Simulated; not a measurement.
# Stretching the Ni chain started as a zigzag, part 3 of 4

Does stretching change the magnetism or the channel count of the Ni chain started as a zigzag?

DFT PBE, plane waves, PAW; relaxation of a chain's period (the session's first sound run).

So far, conductance of the lead as this run defines it (G₀): step 4 (At a set period, period over the relaxed period 0.88 …) 4.59; step 6 (other starting moments, period over the relaxed period 0.92 …) 4.51; step 8 (other starting moments, period over the relaxed period 0.96 …) 4.48.

## Step 9: At a strained period, period over the relaxed period 1, k-mesh 1×1×35

This step: DFT PBE, plane waves, PAW; relaxation at a fixed period.

The period is set to 1.0 times the relaxed one and the atoms relax within it, as the point of reference.

input.yaml

```yaml
crystal:
  lattice:
    - [9.0, 0.0, 0.0]
    - [0.0, 7.5, 0.0]
    - [0.0, 0.0, 2.3075238111]
  atoms:
    - { symbol: Ni, position: [0.389108032, 0.5, 0.0], spin: 0.95 }
    - { symbol: Ni, position: [0.610891968, 0.5, 0.5], spin: 0.95 }
magnetization:
  spin_polarized: true
kpoints:
  mp_grid: { grid: [1, 1, 35] }
scf:
  occupations: { method: fermi_dirac, width: 0.05 }
hamiltonian:
  xc: pbe
relax:
  max_steps: 40
```

Launch:

```console
> dft run input.yaml --threads 4 --pin off --max-ram 8192MiB --backend cpu --events-out ev --progress --plain --runs-dir out
```

Numbers of over 12 decimals in the logs are rounded to 6 here.

What it wrote:

```text
[...]
Crystal: 2 atoms, lattice volume = 155.758 Å³
Basis set: ecut = 420 eV, 3025 PW (Γ), exchange–correlation on 128×108×32 points (8 copies of the dense FFT grid, shifted against one another)
Bands: 23, of which v1, the nominal top of the filled ones, is band 18 counted from 1 (17 counted from 0)
Symmetry: 8 space group operations
[...]
k-points: 18 of 35
[...]
--- Forces (eV/Å), atoms counted from 1 ---
  atom   1  Ni    -0.00773635     0.00000000     0.00000000
  atom   2  Ni     0.00773635     0.00000000     0.00000000
  max |Σ_I F_I| component: 0.00e0 eV/Å
--- Relaxed structure (2 steps of the walk, 2 accepted, 0 SCFs on fresh bases) ---
  F+E_penalty+E_count = -11675.39870863 eV   max|allowed force component| = 7.736e-3 eV/Å
  atoms:
    - { symbol: Ni, position: [0.389073, 0.5, 0.0] }
    - { symbol: Ni, position: [0.610927, 0.5, 0.500000] }
[key lines of the parts left out:]
SCF converged after 5 iterations
Magnetization: 1.8613 μB (18.9307 up, 17.0693 down)
Free energy (F): -11675.398709 eV
Fermi energy:    -1.381624 eV
```

Wall time 5 s (4 threads of Arm Neoverse V1, shared host); peak memory 0.48 GiB; 17 s of CPU time.

No atom moved by 0.005 Å in the relaxation.

## Step 10: The chain at a fixed length, period over the relaxed period 1, k-mesh 1×1×35

This step: DFT PBE, plane waves, PAW; channels and complex bands of a perfect chain.

The period is set to 1.0 times the relaxed one, as the point of reference.

input.yaml, the sections that differ from step 9:

```yaml
crystal:
  lattice:
    - [9.0, 0.0, 0.0]
    - [0.0, 7.5, 0.0]
    - [0.0, 0.0, 2.3075238111]
  atoms:
    - { symbol: Ni, position: [0.3890726202, 0.5, 0.0], spin: 0.92 }
    - { symbol: Ni, position: [0.6109273798, 0.5, 0.5], spin: 0.92 }
output:
  transmission:
    e_range: [-2, 2]
    de: 0.035
    kmesh: [1, 1]
    reduced_basis: true
    leads: [[0, 0]]
  stress: true
# magnetization, kpoints, scf, hamiltonian: as in step 9
# relax: removed
```

What it wrote:

```text
[...]
Crystal: 2 atoms, lattice volume = 155.758 Å³
Basis set: ecut = 420 eV, 3025 PW (Γ)
Bands: 23, of which v1, the nominal top of the filled ones, is band 18 counted from 1 (17 counted from 0)
Symmetry: 8 space group operations
[...]
k-points: 18 of 35
[...]
Starting moments: Σ|m| = 1.84 μB on 2 of 2 sites
[...]
--- Transmission ---
  basis      : 595 plane waves across, 3 finite elements along
  points     : 1, standing for a mesh of 1 x 1
[...]
crystal 0  : Ni2, at the sites [0, 0], period 2.3075 Å: whole cells are its period
[...]
filled         : 2.4 meV under the level at which it is neutral
    channels       : 2.000000e0 up, 7.000000e0 down
[...]
[key lines of the parts left out:]
SCF converged after 12 iterations
Magnetization: 1.8614 μB (18.9307 up, 17.0693 down)
Free energy (F): -11675.398747 eV
Fermi energy:    -1.381590 eV
P = ⅓ Tr σ = -0.0439 GPa (-0.439 kbar)
```

It took 73 s on 4 threads; peak memory 0.69 GiB.

The open channels of the lead by energy, zero at the Fermi level:

```csv
energy (eV),spin up,spin down
-2.000,4,0
-1.790,4,0
-1.615,7,2
-1.405,6,4
-1.195,5,5
-0.985,8,5
-0.810,5,5
-0.600,2,5
-0.390,2,7
-0.215,2,7
-0.005,2,7
0.205,2,5
0.415,2,4
0.590,2,3
0.800,2,2
1.010,2,2
1.185,2,2
1.395,2,2
1.605,2,2
1.815,3,3
```

At the computed energy nearest the Fermi level there are 2 spin-up and 7 spin-down channels, and the thermal average gives 4.19 G₀.

## Step 11: At a strained period, period over the relaxed period 1.04, k-mesh 1×1×34

This step: DFT PBE, plane waves, PAW; relaxation at a fixed period.

The period is set to 1.04 times the relaxed one and the atoms relax within it: the two rows can move towards or away from each other, so bond angles take up part of the strain.

The cell differs from the one that the last finished run ended in (c 2.308 → 2.400 Å).

input.yaml, the sections that differ from step 10:

```yaml
crystal:
  lattice:
    - [9.0, 0.0, 0.0]
    - [0.0, 7.5, 0.0]
    - [0.0, 0.0, 2.3998247636]
  atoms:
    - { symbol: Ni, position: [0.389108032, 0.5, 0.0], spin: 0.95 }
    - { symbol: Ni, position: [0.610891968, 0.5, 0.5], spin: 0.95 }
kpoints:
  mp_grid: { grid: [1, 1, 34] }
relax:
  max_steps: 40
# magnetization, scf, hamiltonian: as in step 10
# output: removed
```

What it wrote:

```text
[...]
Crystal: 2 atoms, lattice volume = 161.988 Å³
Basis set: ecut = 420 eV, 3103 PW (Γ), exchange–correlation on 128×108×36 points (8 copies of the dense FFT grid, shifted against one another)
Bands: 23, of which v1, the nominal top of the filled ones, is band 18 counted from 1 (17 counted from 0)
Symmetry: 8 space group operations
[...]
k-points: 18 of 34
[...]
--- Forces (eV/Å), atoms counted from 1 ---
  atom   1  Ni     0.00825754     0.00000000     0.00000000
  atom   2  Ni    -0.00825754     0.00000000     0.00000000
  max |Σ_I F_I| component: 1.73e-18 eV/Å
--- Relaxed structure (4 steps of the walk, 4 accepted, 0 SCFs on fresh bases) ---
  F+E_penalty+E_count = -11675.36501988 eV   max|allowed force component| = 8.258e-3 eV/Å
  atoms:
    - { symbol: Ni, position: [0.391596, 0.5, 0.0] }
    - { symbol: Ni, position: [0.608404, 0.5, 0.5] }
[key lines of the parts left out:]
SCF converged after 6 iterations
Magnetization: 1.9110 μB (18.9555 up, 17.0445 down)
Free energy (F): -11675.365020 eV
Fermi energy:    -1.424442 eV
```

Wall time 9.4 s (4 threads); peak memory 0.5 GiB; 35 s of CPU time.

The relaxation ends 3.8 meV an atom lower, with a largest force component of 0.0083 eV/Å.

## Step 12: At a set period, period over the relaxed period 1.04, k-mesh 1×1×34

This step: DFT PBE, plane waves, PAW; channels and complex bands of a perfect chain.

The period is set to 1.04 times the relaxed one: the two rows can move towards or away from each other, so bond angles take up part of the strain.

input.yaml, the sections that differ from step 11:

```yaml
crystal:
  lattice:
    - [9.0, 0.0, 0.0]
    - [0.0, 7.5, 0.0]
    - [0.0, 0.0, 2.3998247636]
  atoms:
    - { symbol: Ni, position: [0.3915955706, 0.5, 0.0], spin: 0.93 }
    - { symbol: Ni, position: [0.6084044294, 0.5, 0.5], spin: 0.93 }
output:
  transmission:
    e_range: [-2, 2]
    de: 0.035
    kmesh: [1, 1]
    reduced_basis: true
    leads: [[0, 0]]
  stress: true
# magnetization, kpoints, scf, hamiltonian: as in step 11
# relax: removed
```

What it wrote:

```text
[...]
Crystal: 2 atoms, lattice volume = 161.988 Å³
Basis set: ecut = 420 eV, 3103 PW (Γ)
Bands: 23, of which v1, the nominal top of the filled ones, is band 18 counted from 1 (17 counted from 0)
Symmetry: 8 space group operations
[...]
k-points: 18 of 34
[...]
Starting moments: Σ|m| = 1.86 μB on 2 of 2 sites
[...]
--- Transmission ---
  basis      : 595 plane waves across, 3 finite elements along
  points     : 1, standing for a mesh of 1 x 1
[...]
crystal 0  : Ni2, at the sites [0, 0], period 2.3998 Å: whole cells are its period
[...]
filled         : 5.7 meV over the level at which it is neutral
    channels       : 2.000000e0 up, 4.000000e0 down
[...]
[key lines of the parts left out:]
SCF converged after 10 iterations
Magnetization: 1.9109 μB (18.9554 up, 17.0446 down)
Free energy (F): -11675.365058 eV
Fermi energy:    -1.424355 eV
P = ⅓ Tr σ = -0.5558 GPa (-5.558 kbar)
```

Elapsed: 71 s, on 4 threads; peak memory 0.67 GiB.

At the computed energy nearest the Fermi level there are 2 spin-up and 4 spin-down channels, and the thermal average gives 3.40 G₀. The change of length costs 0.035 eV a cell and leaves an absolute moment of 2.08 μB a cell.

## Step 13: Strain along the wire, period over the relaxed period 1.08, k-mesh 1×1×33

This step: DFT PBE, plane waves, PAW; relaxation at a fixed period.

The period is set to 1.08 times the relaxed one and the atoms relax within it: the two rows can move towards or away from each other, so bond angles take up part of the strain.

The cell differs from the one that the last finished run ended in (c 2.400 → 2.492 Å).

input.yaml, the sections that differ from step 12:

```yaml
crystal:
  lattice:
    - [9.0, 0.0, 0.0]
    - [0.0, 7.5, 0.0]
    - [0.0, 0.0, 2.492125716]
  atoms:
    - { symbol: Ni, position: [0.389108032, 0.5, 0.0], spin: 0.95 }
    - { symbol: Ni, position: [0.610891968, 0.5, 0.5], spin: 0.95 }
kpoints:
  mp_grid: { grid: [1, 1, 33] }
relax:
  max_steps: 40
# magnetization, scf, hamiltonian: as in step 12
# output: removed
```

What it wrote:

```text
[...]
Crystal: 2 atoms, lattice volume = 168.218 Å³
Basis set: ecut = 420 eV, 3299 PW (Γ), exchange–correlation on 128×108×36 points (8 copies of the dense FFT grid, shifted against one another)
Bands: 23, of which v1, the nominal top of the filled ones, is band 18 counted from 1 (17 counted from 0)
Symmetry: 8 space group operations
[...]
k-points: 17 of 33
[...]
--- Forces (eV/Å), atoms counted from 1 ---
  atom   1  Ni    -0.00205800     0.00000000     0.00000000
  atom   2  Ni     0.00205800     0.00000000     0.00000000
  max |Σ_I F_I| component: 4.34e-19 eV/Å
--- Relaxed structure (5 steps of the walk, 5 accepted, 0 SCFs on fresh bases) ---
  F+E_penalty+E_count = -11675.28538487 eV   max|allowed force component| = 2.058e-3 eV/Å
  atoms:
    - { symbol: Ni, position: [0.394421, 0.500000, 0.0] }
    - { symbol: Ni, position: [0.605579, 0.500000, 0.500000] }
[key lines of the parts left out:]
SCF converged after 2 iterations
Magnetization: 1.9630 μB (18.9815 up, 17.0185 down)
Free energy (F): -11675.285385 eV
Fermi energy:    -1.455042 eV
```

The job ended after 11 s (4 threads; peak memory 0.49 GiB; 41 s of CPU time).

The relaxation ends 15 meV an atom lower, with a largest force component of 0.0021 eV/Å.

## Step 14: At a set period, period over the relaxed period 1.08, k-mesh 1×1×33

This step: DFT PBE, plane waves, PAW; channels and complex bands of a perfect chain.

The period is set to 1.08 times the relaxed one: the two rows can move towards or away from each other, so bond angles take up part of the strain.

input.yaml, the sections that differ from step 13:

```yaml
crystal:
  lattice:
    - [9.0, 0.0, 0.0]
    - [0.0, 7.5, 0.0]
    - [0.0, 0.0, 2.492125716]
  atoms:
    - { symbol: Ni, position: [0.3944205755, 0.5, 0.0], spin: 0.94 }
    - { symbol: Ni, position: [0.6055794245, 0.5, 0.5], spin: 0.94 }
output:
  transmission:
    e_range: [-2, 2]
    de: 0.035
    kmesh: [1, 1]
    reduced_basis: true
    leads: [[0, 0]]
  stress: true
# magnetization, kpoints, scf, hamiltonian: as in step 13
# relax: removed
```

What it wrote:

```text
[...]
Crystal: 2 atoms, lattice volume = 168.218 Å³
Basis set: ecut = 420 eV, 3299 PW (Γ)
Bands: 23, of which v1, the nominal top of the filled ones, is band 18 counted from 1 (17 counted from 0)
Symmetry: 8 space group operations
[...]
k-points: 17 of 33
[...]
Starting moments: Σ|m| = 1.88 μB on 2 of 2 sites
[...]
--- Transmission ---
  basis      : 595 plane waves across, 4 finite elements along
  points     : 1, standing for a mesh of 1 x 1
[...]
crystal 0  : Ni2, at the sites [0, 0], period 2.4921 Å: whole cells are its period
[...]
filled         : 2.5 meV under the level at which it is neutral
    channels       : 2.000000e0 up, 4.000000e0 down
[...]
[key lines of the parts left out:]
SCF converged after 11 iterations
Magnetization: 1.9630 μB (18.9815 up, 17.0185 down)
Free energy (F): -11675.285401 eV
Fermi energy:    -1.455114 eV
P = ⅓ Tr σ = -0.8378 GPa (-8.378 kbar)
```

It took 91 s on 4 threads; peak memory 0.79 GiB.

At the computed energy nearest the Fermi level there are 2 spin-up and 4 spin-down channels, and the thermal average gives 2.97 G₀. The change of length costs 0.115 eV a cell and leaves an absolute moment of 2.14 μB a cell.

## Step 15: At a strained period, period over the relaxed period 1.13, k-mesh 1×1×31

This step: DFT PBE, plane waves, PAW; relaxation at a fixed period.

The period is set to 1.13 times the relaxed one and the atoms relax within it: the two rows can move towards or away from each other, so bond angles take up part of the strain.

The cell differs from the one that the last finished run ended in (c 2.492 → 2.608 Å).

input.yaml, the sections that differ from step 14:

```yaml
crystal:
  lattice:
    - [9.0, 0.0, 0.0]
    - [0.0, 7.5, 0.0]
    - [0.0, 0.0, 2.6075019066]
  atoms:
    - { symbol: Ni, position: [0.389108032, 0.5, 0.0], spin: 0.95 }
    - { symbol: Ni, position: [0.610891968, 0.5, 0.5], spin: 0.95 }
kpoints:
  mp_grid: { grid: [1, 1, 31] }
relax:
  max_steps: 40
# magnetization, scf, hamiltonian: as in step 14
# output: removed
```

What it wrote:

```text
[...]
Crystal: 2 atoms, lattice volume = 176.006 Å³
Basis set: ecut = 420 eV, 3451 PW (Γ), exchange–correlation on 128×108×36 points (8 copies of the dense FFT grid, shifted against one another)
Bands: 23, of which v1, the nominal top of the filled ones, is band 18 counted from 1 (17 counted from 0)
Symmetry: 8 space group operations
[...]
k-points: 16 of 31
[...]
--- Forces (eV/Å), atoms counted from 1 ---
  atom   1  Ni    -0.00060308     0.00000000     0.00000000
  atom   2  Ni     0.00060308     0.00000000     0.00000000
  max |Σ_I F_I| component: 0.00e0 eV/Å
--- Relaxed structure (6 steps of the walk, 6 accepted, 0 SCFs on fresh bases) ---
  F+E_penalty+E_count = -11675.15015169 eV   max|allowed force component| = 6.031e-4 eV/Å
  atoms:
    - { symbol: Ni, position: [0.397830, 0.5, 0.0] }
    - { symbol: Ni, position: [0.602170, 0.5, 0.5] }
[key lines of the parts left out:]
SCF converged after 6 iterations
Magnetization: 2.0145 μB (19.0072 up, 16.9928 down)
Free energy (F): -11675.150152 eV
Fermi energy:    -1.495469 eV
```

The job ended after 13 s (4 threads; peak memory 0.5 GiB).

The relaxation ends 39 meV an atom lower, with a largest force component of 6.0e-4 eV/Å.

## Step 16: The chain at a fixed length, period over the relaxed period 1.13, k-mesh 1×1×31

This step: DFT PBE, plane waves, PAW; channels and complex bands of a perfect chain.

The period is set to 1.13 times the relaxed one: the two rows can move towards or away from each other, so bond angles take up part of the strain.

input.yaml, the sections that differ from step 15:

```yaml
crystal:
  lattice:
    - [9.0, 0.0, 0.0]
    - [0.0, 7.5, 0.0]
    - [0.0, 0.0, 2.6075019066]
  atoms:
    - { symbol: Ni, position: [0.3978300416, 0.5, 0.0], spin: 0.95 }
    - { symbol: Ni, position: [0.6021699584, 0.5, 0.5], spin: 0.95 }
output:
  transmission:
    e_range: [-2, 2]
    de: 0.035
    kmesh: [1, 1]
    reduced_basis: true
    leads: [[0, 0]]
  stress: true
# magnetization, kpoints, scf, hamiltonian: as in step 15
# relax: removed
```

What it wrote:

```text
[...]
Crystal: 2 atoms, lattice volume = 176.006 Å³
Basis set: ecut = 420 eV, 3451 PW (Γ)
Bands: 23, of which v1, the nominal top of the filled ones, is band 18 counted from 1 (17 counted from 0)
Symmetry: 8 space group operations
[...]
k-points: 16 of 31
[...]
Starting moments: Σ|m| = 1.9 μB on 2 of 2 sites
[...]
--- Transmission ---
  basis      : 595 plane waves across, 4 finite elements along
  points     : 1, standing for a mesh of 1 x 1
[...]
crystal 0  : Ni2, at the sites [0, 0], period 2.6075 Å: whole cells are its period
[...]
filled         : 9.1 meV under the level at which it is neutral
    channels       : 2.000000e0 up, 3.000000e0 down
[...]
[key lines of the parts left out:]
SCF converged after 11 iterations
Magnetization: 2.0145 μB (19.0072 up, 16.9928 down)
Free energy (F): -11675.150162 eV
Fermi energy:    -1.495619 eV
P = ⅓ Tr σ = -1.0187 GPa (-10.187 kbar)
```

Run time: 84 s. Hardware: 4 threads; peak memory 0.77 GiB; 5 min of CPU time.

At the computed energy nearest the Fermi level there are 2 spin-up and 3 spin-down channels, and the thermal average gives 2.82 G₀. The change of length costs 0.251 eV a cell and leaves an absolute moment of 2.19 μB a cell.

## Step 17: Strain along the wire, period over the relaxed period 1.2, k-mesh 1×1×29

This step: DFT PBE, plane waves, PAW; relaxation at a fixed period.

The period is set to 1.2 times the relaxed one and the atoms relax within it: the two rows can move towards or away from each other, so bond angles take up part of the strain.

The cell differs from the one that the last finished run ended in (c 2.608 → 2.769 Å).

input.yaml, the sections that differ from step 16:

```yaml
crystal:
  lattice:
    - [9.0, 0.0, 0.0]
    - [0.0, 7.5, 0.0]
    - [0.0, 0.0, 2.7690285734]
  atoms:
    - { symbol: Ni, position: [0.389108032, 0.5, 0.0], spin: 0.95 }
    - { symbol: Ni, position: [0.610891968, 0.5, 0.5], spin: 0.95 }
kpoints:
  mp_grid: { grid: [1, 1, 29] }
relax:
  max_steps: 40
# magnetization, scf, hamiltonian: as in step 16
# output: removed
```

What it wrote:

```text
[...]
Crystal: 2 atoms, lattice volume = 186.909 Å³
Basis set: ecut = 420 eV, 3687 PW (Γ), exchange–correlation on 128×108×40 points (8 copies of the dense FFT grid, shifted against one another)
Bands: 23, of which v1, the nominal top of the filled ones, is band 18 counted from 1 (17 counted from 0)
Symmetry: 8 space group operations
[...]
k-points: 15 of 29
[...]
--- Forces (eV/Å), atoms counted from 1 ---
  atom   1  Ni     0.00068531     0.00000000     0.00000000
  atom   2  Ni    -0.00068531     0.00000000     0.00000000
  max |Σ_I F_I| component: 1.08e-19 eV/Å
--- Relaxed structure (6 steps of the walk, 6 accepted, 0 SCFs on fresh bases) ---
  F+E_penalty+E_count = -11674.93303520 eV   max|allowed force component| = 6.853e-4 eV/Å
  atoms:
    - { symbol: Ni, position: [0.401736, 0.5, 0.0] }
    - { symbol: Ni, position: [0.598264, 0.5, 0.5] }
[key lines of the parts left out:]
SCF converged after 6 iterations
Magnetization: 1.9676 μB (18.9838 up, 17.0162 down)
Free energy (F): -11674.933035 eV
Fermi energy:    -1.531832 eV
```

Elapsed: 11 s, on 4 threads; peak memory 0.5 GiB; 42 s of CPU time.

The relaxation ends 83 meV an atom lower, with a largest force component of 6.8e-4 eV/Å.

(Continued in part 4 of 4.)

[Logs are printed without paths, hosts, clocks, repeated set-up lines and the standing remarks that a program may print on its own settings, such as how far it seeks lower states.]

[Hosts, paths, dates, database ids (printed as entryN), source tags and the programs' standing remarks are cut or masked in the printed files.]
